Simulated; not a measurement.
## 1T-HfTe2 monolayer: dipole of the cell against applied field, fitted and tested on a withheld row

System: 1T-HfTe2 monolayer, 2 Te and 1 Hf in the cell. Cell as run: a = 3.905, b = 3.905, c = 21.589 Å, angles 90.0, 90.0, 120.0°, 3 atoms. From the study “1T-HfTe2 monolayer in a perpendicular field”.

Method: plane-wave DFT, PBE-D3(BJ), built-in PAW; response to a field along the normal, atoms held. The program's warnings: xc potential rough in thin density. There is no gap over 0.03 eV, with or without the field. The main runs have no spin polarisation; a magnetic state could lie lower and would change these results. The field series itself is without spin-orbit coupling.

The table, with one value held back:

| applied field (V/Å) | dipole of the cell (e·Å) |
| --- | --- |
| -0.25 | -0.1117 |
| -0.03 | -0.0134 |
| 0 | 0.0000 |
| 0.03 | 0.0134 |
| 0.15 | ? |
| 0.25 | 0.1117 |

**Question.** Choose a law, fit it, and give the withheld dipole of the cell (applied field = 0.15 V/Å).

**Law.** In a weak field the induced dipole is proportional to the field, so the points should lie on a straight line whose intercept is the permanent dipole. In symbols, p = c0 + c1 F, with dipole of the cell in e·Å.

**Fit.** Least squares on 5 rows: the means are 0 for F and 0 for the value; the sums about the means are Sxx = 0.1268 and Sxy = 0.056654. So c1 = Sxy/Sxx = 0.446798 and c0 = 0 − c1 × 0 = 0.

| applied field (V/Å) | computed | fit | computed − fit |
| --- | --- | --- | --- |
| -0.25 | -0.1117 | -0.11170 | 0.00000 |
| -0.03 | -0.0134 | -0.01340 | 0.00000 |
| 0 | 0.0000 | 0.00000 | 0.00000 |
| 0.03 | 0.0134 | 0.01340 | 0.00000 |
| 0.25 | 0.1117 | 0.11170 | 0.00000 |

The slope, 0.447 e Å²/V, is the response of the cell; times 14.40 eV Å it is a polarisability volume α of 6.43 Å³. Over the cell's area of 13.2 Å², 4πα/A = 6.12 Å, which in a slab model is d (1 − 1/ε).

**Prediction.** At applied field = 0.15 V/Å the law predicts 0.06702 e·Å. The computed value is 0.0670 e·Å, within one unit of its last digit of the prediction. The row lies between fitted rows, so this is an interpolation. The miss is of the size of the rounding of the printed values.

Measured cost of this study's runs, whether or not they are used above (PBE-D3(BJ), HfTe2, 3 atoms, k-mesh 12×12×1, cutoff 420 eV), all on 4 threads of Intel Xeon Platinum 8559C (Emerald Rapids), shared host:

| run | runs | wall time |
| --- | --- | --- |
| SCF, bands and DOS | 2 | 10 to 11 s each |
| SCF and bands | 4 | 5.7 to 5.8 s each |

[Hosts, paths, dates, database ids (printed as entryN), source tags and the programs' standing remarks are cut or masked in the printed files.]

[Maps of the electrostatic potential energy from the program leave out the sawtooth potential of an applied field or a dipole correction, so their vacuum need not be flat; planar profiles and work functions include it.]
